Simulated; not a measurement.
# BeInH3 (model cell, started as cubic perovskite with Be in the octahedra), mode at Γ of 598.8i cm⁻¹, pattern of space group no. 38: energy from the parent against largest atomic shift, fitted and tested on a withheld row

System: BeInH3 (model cell, started as cubic perovskite with Be in the octahedra), mode at Γ of 598.8i cm⁻¹, pattern of space group no. 38, 1 In, 1 Be and 3 H in the cell. Cell as run: a = 3.530, b = 3.530, c = 3.530 Å, angles 90.0, 90.0, 90.0°, 5 atoms. From the study “What BeInH3 (model cell, started as cubic perovskite with Be in the octahedra) distorts into”.

Method: DFT LDA, scalar-relativistic, plane waves, PAW; PAW set soft_1. Settings shared by all rows: cutoff 420 eV, Methfessel-Paxton occupations, smearing width 0.2 eV. Each path keeps the symmetry of its pattern, so a lower phase may lie along a pattern not tried. The starting cell was built on a prototype and not taken from a measurement, so the phase need not exist.

The table, with one value held back:

```csv
largest atomic shift (Å),energy from the parent (meV/atom)
0,0.00
0.04,?
0.08,-2.54
0.14,-6.88
0.22,-12.57
0.32,-11.13
0.45,25.99
```

Q: What energy from the parent should the row at largest atomic shift = 0.04 Å hold? Fit a suitable law to the other rows.

**Law.** Measured from the parent, where it is zero, the energy is expanded in even powers of the amplitude, as for a mode whose two signs are alike. In symbols, E = c2 u² + c4 u⁴ + c6 u⁶, with energy from the parent in meV/atom.

**Fit.** Least squares on 5 rows gives c2 = -411.404, c4 = 3255.99 and c6 = -2916.46.

```csv
largest atomic shift (Å),computed,fit,computed − fit
0.08,-2.54,-2.500,-0.040
0.14,-6.88,-6.835,-0.045
0.22,-12.57,-12.615,0.045
0.32,-11.13,-11.118,-0.012
0.45,25.99,25.989,0.001
```

The quadratic term is negative, so the parent is unstable along this mode; the fit's minimum lies at u = 0.264 Å, 13.8 meV/atom down.

**Prediction.** At largest atomic shift = 0.04 Å the law predicts -0.650 meV/atom. The computed value is -0.66 meV/atom, 0.010 below the prediction. The row lies between zero, where the law vanishes, and the first fitted row, so this is an interpolation. The miss is smaller than the rms residual of the fit, 0.034.

Measured cost of this study's runs, whether or not they are used above (LDA, BeInH3, cutoff 420 eV), all on 4 threads of Arm Neoverse V1, shared host:

| run | atoms | k-mesh | q-mesh | runs | wall time |
| --- | --- | --- | --- | --- | --- |
| SCF | 5 | 6×6×6 | – | 1 | 0.4 s |
| cell relaxation | 5 | 10×10×10 | – | 1 | 2 s |
| cell relaxation | 5 | 12×12×12 | – | 3 | 3.2 s to 2 min each |
| DFPT phonons | 5 | 12×12×12 | – | 1 | 18 s |
| DFPT phonons | 5 | 12×12×12 | 4×4×4 | 1 | 7.5 min |
| SCF | 10 | 10×8×8 | – | 7 | 3.1 to 3.7 s each |
| cell relaxation | 10 | 10×8×8 | – | 1 | 60 s |
| cell relaxation | 10 | 8×8×8 | – | 1 | 19 s |
| DFPT phonons | 10 | 8×8×8 | – | 1 | 2.1 min |
| SCF | 5 | 12×12×12 | – | 23 | 0.91 to 7.1 s each |
| cell relaxation | 5 | 12×12×6 | – | 1 | 15 s |
| DFPT phonons | 5 | 12×12×6 | – | 1 | 25 s |
| cell relaxation | 5 | 9×9×9 | – | 1 | 13 s |
| DFPT phonons | 5 | 9×9×9 | – | 1 | 41 s |

[Logs are printed without paths, hosts, clocks, repeated set-up lines and the standing remarks that a program may print on its own settings, such as how far it seeks lower states.]

[Hosts, paths, dates, database ids (printed as entryN), source tags and the programs' standing remarks are cut or masked in the printed files.]
